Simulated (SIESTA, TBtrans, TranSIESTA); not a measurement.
# Transport through K chain with one C atom in line, part 3 of 5

Wanted: T(E) and the current-voltage curve of K chain with one C atom in line. The current runs along the third cell vector; the first and last atoms are layers of the leads.

SIESTA 5.4.2, TranSIESTA 5.4.2 and TBtrans 5.4.2; LDA, numerical atomic orbitals (DZP), PseudoDojo norm-conserving files converted to PSML; Green functions with half-infinite leads (the session's first sound run).

So far, transmission at the Fermi level: step 4 (transmission at zero bias) 0.808. Also open channels of the lead: step 4 1.000.

## Step 6: Transmission and current under bias, bias 0.1 V

This step: LDA, numerical atomic orbitals (DZP), PseudoDojo norm-conserving files converted to PSML; open system by non-equilibrium Green functions (TBtrans 5.4.2).

The transmission is formed anew from the Hamiltonian under bias, and the current is its integral weighted by the difference of the leads' Fermi functions.

Contents of TBT.fdf:

```
TS.Voltage 0.1 eV
%block TBT.k
  1 0 0 0.0
  0 1 0 0.0
  0 0 1 0.0
%endblock TBT.k
%block TBT.Contour.line
  from -2.0125 eV to 2.0125 eV
  delta 0.025 eV
  method mid-rule
%endblock TBT.Contour.line
TBT.T.Bulk true
TBT.DOS.Gf true
TBT.T.Eig 3
TBT.Elecs.Eta 0.0001 eV
TBT.DOS.A true
TBT.Current.Orb true
%include DEV.fdf
```

The run is started by

```console
> OMP_NUM_THREADS=1 mpirun -n 2 tbtrans TBT.fdf > main.tbt0.1.out
```

The log of the run:

```text
[set-up: chosen lines alone; mixer, timer, moment and ruler lines and repeats of a warning are left out throughout]
                           *  WELCOME TO TBtrans  *
reinit: Reading from file TBT.fdf
reinit: System Label: DEV
tbt: Number of transport k-points = 1
tbt: Electronic temperature (reference)             =  300.0000 K
tbt: Voltage                                        =    0.1000 Volts
tbt:           >> Electrodes <<
tbt: >> Left
tbt:   Chemical shift                               =    0.050000 eV
tbt:   Electronic temperature                       =  300.000000 K
tbt:   Electrode self-energy imaginary Eta          =  0.1000E-03 eV
tbt: >> Right
tbt:   Chemical shift                               =   -0.050000 eV
tbt:   Electronic temperature                       =  300.000000 K
tbt:   Electrode self-energy imaginary Eta          =  0.1000E-03 eV
ts:              >> TBtrans contour <<
 Left principal cell is perfect!
 Right principal cell is perfect!
Region (5): [A]-device
  [ 3 -- 7 ]
  [ 1 -- 2 ]
  [ 3 -- 4 ]
  [ 8 -- 9 ]
  [ 6 -- 7 ]
Region (3): [TRI] device region
tbt: [memory] sum of electrode and sparse: 204.996 kB
tbt: Estimated file size of DEV.TBT.nc: 1.658 MB
[...]
Currents (ensure entire Fermi function window):
Left -> Right, V [V] / I [A]: 0.100000     V / 0.317081E-05 A
Left -> Right, V [V] / P [W]: 0.100000     V / -.166731E-06 W
```

Elapsed: 0.86 s, on 2 MPI ranks of Arm Neoverse N1, shared host; peak memory 0.19 GiB.

Numbers from this step:

- transmission at the Fermi level: 0.8195
- current: 6.34e-6 A, both spins

One spin; bias 0.1 V; set to 0 where a lead has no channel. Table of transmission by energy, zero at the mean Fermi level:

```tsv
energy (eV)	transmission
-2.000	0
-1.900	0
-1.800	0
-1.700	0
-1.600	0
-1.500	0
-1.400	0
-1.300	0
-1.200	0
-1.100	0
-1.000	0
-0.900	0
-0.800	0
-0.700	0
-0.600	0.369
-0.500	0.950
-0.400	0.998
-0.300	0.982
-0.200	0.941
-0.100	0.886
0.000	0.820
0.100	0.746
0.200	0.671
0.300	0.599
0.400	0.534
0.500	0.476
0.600	0.428
0.700	0.387
0.800	0.353
0.900	0.325
1.000	0.300
1.100	0.278
1.200	0.255
1.300	0.231
1.400	0.199
1.500	0.150
1.600	0.0423
1.700	0.00510
1.800	0.0134
1.900	0.0206
2.000	0.0274
```

The current is 6.34 μA for both spins, so I/V is 0.818 G0. TBtrans prints one spin, half of that. By hand: Landauer's sum over the window from -0.05 to 0.05 eV: T at five even points is 0.854, 0.837, 0.820, 0.802, 0.783, Simpson's rule gives a mean of 0.819, and I ≈ 77.48 µS × 0.819 × 0.1 V = 6.35 μA, with sharp Fermi edges.

## Step 7: Self-consistent junction under bias, bias 0.2 V

This step: LDA, numerical atomic orbitals (DZP), PseudoDojo norm-conserving files converted to PSML; open system by non-equilibrium Green functions (TranSIESTA 5.4.2).

The bias moves on to 0.2 V from the last converged density.

Contents of DEV.fdf:

```
SystemLabel DEV
NumberOfAtoms 9
NumberOfSpecies 2
%block ChemicalSpeciesLabel
  1 19 K
  2 6 C
%endblock ChemicalSpeciesLabel
LatticeConstant 1.0 Ang
%block LatticeVectors
  9.000000 0.000000 0.000000
  0.000000 9.000000 0.000000
  0.000000 0.000000 33.768600
%endblock LatticeVectors
AtomicCoordinatesFormat Ang
%block AtomicCoordinatesAndAtomicSpecies
  4.500000 4.500000 2.050000 1
  4.500000 4.500000 6.150000 1
  4.500000 4.500000 10.250000 1
  4.500000 4.500000 14.350000 1
  4.500000 4.500000 16.884300 2
  4.500000 4.500000 19.418600 1
  4.500000 4.500000 23.518600 1
  4.500000 4.500000 27.618600 1
  4.500000 4.500000 31.718600 1
%endblock AtomicCoordinatesAndAtomicSpecies
XC.Functional LDA
XC.Authors PW92
PAO.BasisSize DZP
PAO.EnergyShift 0.01 Ry
PAO.SplitNorm 0.15
Mesh.Cutoff 300 Ry
ElectronicTemperature 300 K
Spin non-polarized
MaxSCFIterations 120
SCF.MustConverge true
SCF.DM.Tolerance 0.002
SCF.H.Tolerance 0.03 eV
TS.SCF.DM.Tolerance 0.0001
TS.SCF.H.Tolerance 3.675e-04 Ry
SCF.Mixer.Method Pulay
SCF.Mixer.Weight 0.1
SCF.Mixer.History 4
WriteMullikenPop 1
%block kgrid.MonkhorstPack
  1 0 0 0.0
  0 1 0 0.0
  0 0 5 0.0
%endblock kgrid.MonkhorstPack
%block TS.Elecs
  Left
  Right
%endblock TS.Elecs
%block TS.Elec.Left
  HS ELEC.TSHS
  chemical-potential Left
  semi-inf-direction -A3
  electrode-position 1
  bulk true
  Eta 0.0001 eV
  Out-of-core true
  tbt.Out-of-core false
%endblock TS.Elec.Left
%block TS.Elec.Right
  HS ELEC.TSHS
  chemical-potential Right
  semi-inf-direction +A3
  electrode-position end -1
  bulk true
  Eta 0.0001 eV
  Out-of-core true
  tbt.Out-of-core false
%endblock TS.Elec.Right
%block TS.ChemPots
  Left
  Right
%endblock TS.ChemPots
%block TS.ChemPot.Left
  mu V/2
  contour.eq
    begin
      C-Left
      T-Left
    end
%endblock TS.ChemPot.Left
%block TS.Contour.C-Left
  part circle
  from -60.0 eV + V/2 to -10 kT + V/2
  points 40
  method g-legendre
%endblock TS.Contour.C-Left
%block TS.Contour.T-Left
  part tail
  from prev to inf
  points 10
  method g-fermi
%endblock TS.Contour.T-Left
%block TS.ChemPot.Right
  mu -V/2
  contour.eq
    begin
      C-Right
      T-Right
    end
%endblock TS.ChemPot.Right
%block TS.Contour.C-Right
  part circle
  from -60.0 eV - V/2 to -10 kT - V/2
  points 40
  method g-legendre
%endblock TS.Contour.C-Right
%block TS.Contour.T-Right
  part tail
  from prev to inf
  points 10
  method g-fermi
%endblock TS.Contour.T-Right
TS.Elecs.Neglect.Principal true
TS.Contours.Eq.Pole 2.5 eV
%block TS.Contours.nEq
  neq
%endblock TS.Contours.nEq
%block TS.Contour.nEq.neq
  part line
  from -|V|/2 - 5 kT to |V|/2 + 5 kT
  delta 0.02 eV
  method mid-rule
%endblock TS.Contour.nEq.neq
SaveElectrostaticPotential true
DM.UseSaveDM true
SolutionMethod transiesta
TS.Voltage 0.2 eV
TS.SCF.dQ.Converge false
TS.Contours.nEq.Eta 0.005 eV
```

The run is started by

```console
> OMP_NUM_THREADS=1 mpirun -n 2 siesta DEV.fdf > main.scf0.2.out
```

The log of the run:

```text
[...]
initatomlists: Number of atoms, orbitals, and projectors:      9    85   152
siesta: k-grid: Number of k-points = 3
ts: Voltage                                         =    0.2000 Volts
Attempting to read DM, EDM from TSDE file... Succeeded...
InitMesh: MESH = 96 x 96 x 360 = 3317760
[...]
iscf     Eharris(eV)        E_KS(eV)     FreeEng(eV)     dDmax    Ef(eV) dHmax(eV)
[...]
ts-scf:   14    -8238.423890    -8238.428628    -8238.428628  0.000381 -2.468931  0.010399
ts-q:    39.745    17.711     0.268    17.711     0.283 -0.950E-02
[...]
ts-q:    39.746    17.711     0.268    17.711     0.283 -0.943E-02
ts-scf:   17    -8238.430208    -8238.430453    -8238.430453  0.000082 -2.468931  0.001114
[...]
SCF Convergence by DM+H criterion
max |DM_out - DM_in|         :     0.0000823558
max |H_out - H_in|      (eV) :     0.0011141606
     Q(TS) - Q(dev)          :    -0.0094269601
SCF cycle converged after 17 iterations
Total charge                  [Q]  :     75.99057
Excess charge                [dQ]  : -9.42696E-03
siesta:         Total =   -6658.755889
siesta:         Fermi =      -2.468931
dhscf: Vacuum level (max, mean) =    0.348775   -0.018057 eV
Job completed
```

Run time: 34 s. Hardware: 2 MPI ranks; peak memory 0.85 GiB.

Electrostatic, mean over the points within 1.5 Å of the atoms' projections. Table of potential energy less that at 0 V, bias 0.2 V by z:

```tsv
z (Å)	potential energy less that at 0 V, bias 0.2 V (eV)
0	0.0999
1	0.0960
2	0.0919
3	0.0876
4	0.0832
5	0.0789
6	0.0763
7	0.0712
8	0.0532
9	0.0513
10	0.0511
11	0.0452
12	0.0287
13	0.0114
14	0.0119
15	0.0121
16	0.0419
17	0.174
18	0.0266
19	0.0232
20	0.0201
21	0.00516
22	-0.0262
23	-0.0525
24	-0.0713
25	-0.0830
26	-0.0878
27	-0.0917
28	-0.0878
29	-0.0874
30	-0.0889
31	-0.0914
32	-0.0945
33	-0.0978
```

The open region is not held to a fixed charge; it ends 0.0094 electron under neutrality, which is small. Over a third of the bias falls in the electrode layers or within 2 Å of them; a longer scattering region was not tried.

## Step 8: Transmission and current under bias, bias 0.2 V

This step: LDA, numerical atomic orbitals (DZP), PseudoDojo norm-conserving files converted to PSML; open system by non-equilibrium Green functions (TBtrans 5.4.2).

TBT.fdf, as its differences from that of step 6:

```diff
@@ -1,2 +1,2 @@
-TS.Voltage 0.1 eV
+TS.Voltage 0.2 eV
 %block TBT.k
```

The run is started by

```console
> OMP_NUM_THREADS=1 mpirun -n 2 tbtrans TBT.fdf > main.tbt0.2.out
```

The log of the run:

```text
[set-up: chosen lines alone; mixer, timer, moment and ruler lines and repeats of a warning are left out throughout]
                           *  WELCOME TO TBtrans  *
reinit: Reading from file TBT.fdf
reinit: System Label: DEV
tbt: Number of transport k-points = 1
tbt: Electronic temperature (reference)             =  300.0000 K
tbt: Voltage                                        =    0.2000 Volts
tbt:           >> Electrodes <<
tbt: >> Left
tbt:   Chemical shift                               =    0.100000 eV
tbt:   Electronic temperature                       =  300.000000 K
[...]
tbt:   Chemical shift                               =   -0.100000 eV
tbt:   Electronic temperature                       =  300.000000 K
tbt:   Electrode self-energy imaginary Eta          =  0.1000E-03 eV
ts:              >> TBtrans contour <<
 Left principal cell is perfect!
 Right principal cell is perfect!
Region (5): [A]-device
  [ 3 -- 7 ]
  [ 1 -- 2 ]
  [ 3 -- 4 ]
  [ 8 -- 9 ]
  [ 6 -- 7 ]
Region (3): [TRI] device region
tbt: [memory] sum of electrode and sparse: 204.996 kB
tbt: Estimated file size of DEV.TBT.nc: 1.658 MB
[...]
Currents (ensure entire Fermi function window):
Left -> Right, V [V] / I [A]: 0.200000     V / 0.650652E-05 A
Left -> Right, V [V] / P [W]: 0.200000     V / -.681583E-06 W
```

Run time: 0.87 s. Hardware: 2 MPI ranks; peak memory 0.2 GiB.

One spin; bias 0.2 V; set to 0 where a lead has no channel. The transmission by energy, zero at the mean Fermi level:

```tsv
energy (eV)	transmission
-2.000	0
-1.800	0
-1.600	0
-1.400	0
-1.200	0
-1.000	0
-0.800	0
-0.600	0
-0.400	0.981
-0.325	0.996
-0.200	0.966
0.000	0.842
0.200	0.688
0.400	0.549
0.600	0.442
0.800	0.366
1.000	0.310
1.200	0.263
1.400	0.201
1.600	8.0e-5
1.800	0.0137
2.000	0.0272
```

The current is 13.0 μA for both spins, so I/V is 0.840 G0. TBtrans prints one spin, half of that.

## Step 9: Self-consistent junction under bias, bias 0.4 V

This step: LDA, numerical atomic orbitals (DZP), PseudoDojo norm-conserving files converted to PSML; open system by non-equilibrium Green functions (TranSIESTA 5.4.2).

The bias moves on to 0.4 V from the last converged density.

DEV.fdf, as its differences from that of step 7:

```diff
@@ -130,3 +130,3 @@
 SolutionMethod transiesta
-TS.Voltage 0.2 eV
+TS.Voltage 0.4 eV
 TS.SCF.dQ.Converge false
```

The run is started by

```console
> OMP_NUM_THREADS=1 mpirun -n 2 siesta DEV.fdf > main.scf0.4.out
```

The log of the run:

```text
[...]
initatomlists: Number of atoms, orbitals, and projectors:      9    85   152
siesta: k-grid: Number of k-points = 3
ts: Voltage                                         =    0.4000 Volts
Attempting to read DM, EDM from TSDE file... Succeeded...
InitMesh: MESH = 96 x 96 x 360 = 3317760
[...]
iscf     Eharris(eV)        E_KS(eV)     FreeEng(eV)     dDmax    Ef(eV) dHmax(eV)
[...]
ts-scf:   31    -8238.361110    -8238.359594    -8238.359594  0.000482 -2.468931  0.016954
ts-q:    39.761    17.711     0.246    17.711     0.281 -0.195E-01
[...]
ts-q:    39.760    17.711     0.246    17.711     0.281 -0.203E-01
ts-scf:   34    -8238.361100    -8238.362065    -8238.362065  0.000086 -2.468931  0.002408
[...]
SCF Convergence by DM+H criterion
max |DM_out - DM_in|         :     0.0000860603
max |H_out - H_in|      (eV) :     0.0024077754
     Q(TS) - Q(dev)          :    -0.0202930495
SCF cycle converged after 34 iterations
Total charge                  [Q]  :     75.97971
Excess charge                [dQ]  : -2.02930E-02
siesta:         Total =   -6658.687501
siesta:         Fermi =      -2.468931
dhscf: Vacuum level (max, mean) =    0.416840   -0.002944 eV
Job completed
```

The job ended after 58 s (2 MPI ranks; peak memory 0.87 GiB).

Electrostatic, mean over the points within 1.5 Å of the atoms' projections. The potential energy less that at 0 V, bias 0.4 V by z:

z (Å), potential energy less that at 0 V, bias 0.4 V (eV) and a bar from the least value:
```
        0      0.200 ####################
        1      0.190 ####################
        2      0.180 ###################
        3      0.168 ###################
        4      0.156 ##################
        5      0.143 #################
        6      0.133 #################
        7      0.114 ################
        8      0.067 #############
        9      0.070 ##############
       10      0.084 ##############
       11      0.082 ##############
       12      0.051 #############
       13      0.010 ###########
       14      0.006 ##########
       15     -0.004 ##########
       16      0.061 #############
       17      0.388 ##############################
       18      0.047 ############
       19      0.038 ############
       20      0.031 ############
       21      0.002 ##########
       22     -0.044 ########
       23     -0.087 ######
       24     -0.129 ###
       25     -0.165 ##
       26     -0.189 
       27     -0.195 
       28     -0.181 #
       29     -0.177 #
       30     -0.178 #
       31     -0.182 #
       32     -0.188 
       33     -0.195
```

The open region is not held to a fixed charge; it ends 0.020 electron under neutrality, which is small. The potential overshoots the leads' levels inside the junction.

## Step 10: Transmission and current under bias, bias 0.4 V

This step: LDA, numerical atomic orbitals (DZP), PseudoDojo norm-conserving files converted to PSML; open system by non-equilibrium Green functions (TBtrans 5.4.2).

TBT.fdf, as its differences from that of step 8:

```diff
@@ -1,2 +1,2 @@
-TS.Voltage 0.2 eV
+TS.Voltage 0.4 eV
 %block TBT.k
```

The run is started by

```console
> OMP_NUM_THREADS=1 mpirun -n 2 tbtrans TBT.fdf > main.tbt0.4.out
```

The log of the run:

```text
[set-up: chosen lines alone; mixer, timer, moment and ruler lines and repeats of a warning are left out throughout]
                           *  WELCOME TO TBtrans  *
reinit: Reading from file TBT.fdf
reinit: System Label: DEV
tbt: Number of transport k-points = 1
tbt: Electronic temperature (reference)             =  300.0000 K
tbt: Voltage                                        =    0.4000 Volts
tbt:           >> Electrodes <<
tbt: >> Left
tbt:   Chemical shift                               =    0.200000 eV
tbt:   Electronic temperature                       =  300.000000 K
[...]
tbt:   Chemical shift                               =   -0.200000 eV
tbt:   Electronic temperature                       =  300.000000 K
tbt:   Electrode self-energy imaginary Eta          =  0.1000E-03 eV
ts:              >> TBtrans contour <<
 Left principal cell is perfect!
 Right principal cell is perfect!
Region (5): [A]-device
  [ 3 -- 7 ]
  [ 1 -- 2 ]
  [ 3 -- 4 ]
  [ 8 -- 9 ]
  [ 6 -- 7 ]
Region (3): [TRI] device region
tbt: [memory] sum of electrode and sparse: 204.996 kB
tbt: Estimated file size of DEV.TBT.nc: 1.658 MB
[...]
Currents (ensure entire Fermi function window):
Left -> Right, V [V] / I [A]: 0.400000     V / 0.133484E-04 A
Left -> Right, V [V] / P [W]: 0.400000     V / -.285031E-05 W
```

The job ended after 0.9 s (2 MPI ranks; peak memory 0.2 GiB).

One spin; bias 0.4 V; set to 0 where a lead has no channel. The transmission by energy, zero at the mean Fermi level:

energy (eV), transmission and a bar:
```
   -2.000      0.000 
   -1.900      0.000 
   -1.800      0.000 
   -1.700      0.000 
   -1.600      0.000 
   -1.500      0.000 
   -1.400      0.000 
   -1.300      0.000 
   -1.200      0.000 
   -1.100      0.000 
   -1.000      0.000 
   -0.900      0.000 
   -0.800      0.000 
   -0.700      0.000 
   -0.600      0.000 
   -0.500      0.000 
   -0.400      0.872 ##########################
   -0.300      0.970 #############################
   -0.225      0.997 ##############################
   -0.200      0.995 ##############################
   -0.100      0.947 ############################
    0.000      0.869 ##########################
    0.100      0.783 ########################
    0.200      0.702 #####################
    0.300      0.629 ###################
    0.400      0.565 #################
    0.500      0.510 ###############
    0.600      0.464 ##############
    0.700      0.424 #############
    0.800      0.389 ############
    0.900      0.359 ###########
    1.000      0.331 ##########
    1.100      0.306 #########
    1.200      0.280 ########
    1.300      0.248 #######
    1.400      0.187 ######
    1.500      0.000 
    1.600      0.000 
    1.700      0.000 
    1.800      0.000 
    1.900      0.026 #
    2.000      0.029 #
```

The current is 26.7 μA for both spins, so I/V is 0.861 G0. TBtrans prints one spin, half of that. It rests on the potential of the step before, which overshoots the leads' levels, so it shares that doubt.

## Step 11: The open system under bias, bias 0.7 V

This step: LDA, numerical atomic orbitals (DZP), PseudoDojo norm-conserving files converted to PSML; open system by non-equilibrium Green functions (TranSIESTA 5.4.2).

The bias moves on to 0.7 V from the last converged density.

DEV.fdf, as its differences from that of step 9:

```diff
@@ -130,3 +130,3 @@
 SolutionMethod transiesta
-TS.Voltage 0.4 eV
+TS.Voltage 0.7 eV
 TS.SCF.dQ.Converge false
```

The run is started by

```console
> OMP_NUM_THREADS=1 mpirun -n 2 siesta DEV.fdf > main.scf0.7.out
```

The log of the run:

```text
[...]
initatomlists: Number of atoms, orbitals, and projectors:      9    85   152
siesta: k-grid: Number of k-points = 3
ts: Voltage                                         =    0.7000 Volts
Attempting to read DM, EDM from TSDE file... Succeeded...
InitMesh: MESH = 96 x 96 x 360 = 3317760
[...]
iscf     Eharris(eV)        E_KS(eV)     FreeEng(eV)     dDmax    Ef(eV) dHmax(eV)
[...]
ts-scf:   55    -8238.157538    -8238.157821    -8238.157821  0.000071 -2.468931  0.008010
ts-q:    39.790    17.711     0.167    17.711     0.271 -0.784E-01
[...]
ts-q:    39.790    17.711     0.167    17.711     0.271 -0.781E-01
ts-scf:   58    -8238.158429    -8238.159011    -8238.159011  0.000073 -2.468931  0.000454
[...]
SCF Convergence by DM+H criterion
max |DM_out - DM_in|         :     0.0000733048
max |H_out - H_in|      (eV) :     0.0004540260
     Q(TS) - Q(dev)          :    -0.0780516554
SCF cycle converged after 58 iterations
Total charge                  [Q]  :     75.92195
Excess charge                [dQ]  : -7.80517E-02
siesta:         Total =   -6658.484447
siesta:         Fermi =      -2.468931
dhscf: Vacuum level (max, mean) =    0.506187   -0.005766 eV
Job completed
```

The job ended after 92 s (2 MPI ranks; peak memory 0.88 GiB).

Electrostatic, mean over the points within 1.5 Å of the atoms' projections. The potential energy less that at 0 V, bias 0.7 V by z:

z (Å), potential energy less that at 0 V, bias 0.7 V (eV) and a bar from the least value:
```
        0      0.349 ##############################
        2      0.285 ###########################
        4      0.198 ########################
        6      0.094 ###################
        8     -0.160 ########
       10      0.009 ################
       12      0.070 ##################
       14     -0.001 ###############
       16      0.042 #################
       18     -0.037 ##############
       20     -0.116 ##########
       22     -0.185 #######
       24     -0.251 ####
       26     -0.354 
       28     -0.315 ##
       30     -0.295 ###
       32     -0.315 ##
```

The open region is not held to a fixed charge; it ends 0.078 electron under neutrality, which can shift levels. The potential overshoots the leads' levels inside the junction.

(Continued in part 4 of 5.)

[Logs are printed without paths, hosts, clocks, repeated set-up lines and the standing remarks that a program may print on its own settings, such as how far it seeks lower states.]

[Hosts, paths, dates, database ids (printed as entryN), source tags and the programs' standing remarks are cut or masked in the printed files.]

[The hand estimate by Mott's formula is printed only where it lies within 25 % of the full integral.]
